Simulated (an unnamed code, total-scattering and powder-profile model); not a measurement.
## Cell from a noisy scan: CdCu2S2

Simulated profile: kinematic lines, pseudo-Voigt shape with a Gaussian part from the instrument and a Lorentzian part 0.9λ/(D cos θ) + 4ε tan θ from the sample; no absorption or asymmetry.

Set-up: Cu Kα1+Kα2 X-rays, λ = 1.5406 Å (Kα1); 10° to 75° in steps of 0.02°; instrument width H² = U tan²θ + V tan θ + W with U = 0.0183, V = -0.00216, W = 0.0112 deg²; strongest peak 10000 counts, Poisson noise, background 2 % of it at low angle. The phase is pure CdCu2S2. A made-up structure: cell and coordinates come from a PBEsol relaxation of a made-up starting structure. Peaks picked from the smoothed scan:

```tsv
2θ (°)	height	FWHM (°)
27.569	5.0	0.284
30.476	100.0	0.279
39.042	49.6	0.300
41.893	6.2	0.306
47.864	39.9	0.335
50.601	22.6	0.342
56.125	3.5	0.363
57.799	11.0	0.369
63.387	8.4	0.433
64.142	6.6	0.319
65.461	6.8	0.399
72.193	5.6	0.447
73.068	1.9	0.341
```

Picked widths are read at half the prominence, so those of peaks with close neighbours or at the end of the range are artefacts. Each line has a Kα2 partner, which isn't picked apart here.

**Task.** Index the well-separated peaks and refine the cell.

On hexagonal axes (1/d² = 4(h² + hk + k²)/(3a²) + l²/c²) the peaks free of neighbours at other d are 30.476° = 101, 39.042° = 102, 41.893° = 003, 47.864° = 110, 50.601° = 013, 56.125° = 112, 57.799° = 201, 65.461° = 113, 72.193° = 203, 73.068° = 005. Least squares on the picked positions gives a = 3.7974 Å, c = 6.4678 Å, r.m.s. 0.0146° in 2θ. The other picked peaks are weak, overlap or lie at the end of the range, and are left out of the fit. Where Kα1 and Kα2 aren't resolved the maximum lies above the Kα1 position, which biases the cell low.

The simulation used a = 3.7996 Å, c = 6.4678 Å in P-3m1, with crystallites of 40 nm; 15 lines above 0.2 % of the strongest lie in the range and 13 maxima were picked. The fitted edges miss the true ones by up to 0.0022 Å.

In the true structure no condition holds for general hkl: the lattice is primitive. The space group sets no further condition on zones or rows. Absences alone leave P3, P-3, P312, P321, P3m1, P31m, P-31m, P-3m1, P6, P-6, P6/m, P622, P6mm, P-6m2, P-62m and P6/mmm; intensities must choose among them.

Cost of the run (unnamed code, cell relaxation, PBEsol, spin-polarised, CdCu2S2, 5 atoms, k-mesh 8×8×4, cutoff 420 eV): 24 s of wall time on 4 threads of Arm Neoverse V2, shared host.

[Logs are printed without paths, hosts, clocks, repeated set-up lines and the standing remarks that a program may print on its own settings, such as how far it seeks lower states.]

[A formula made up here can match a known compound.]
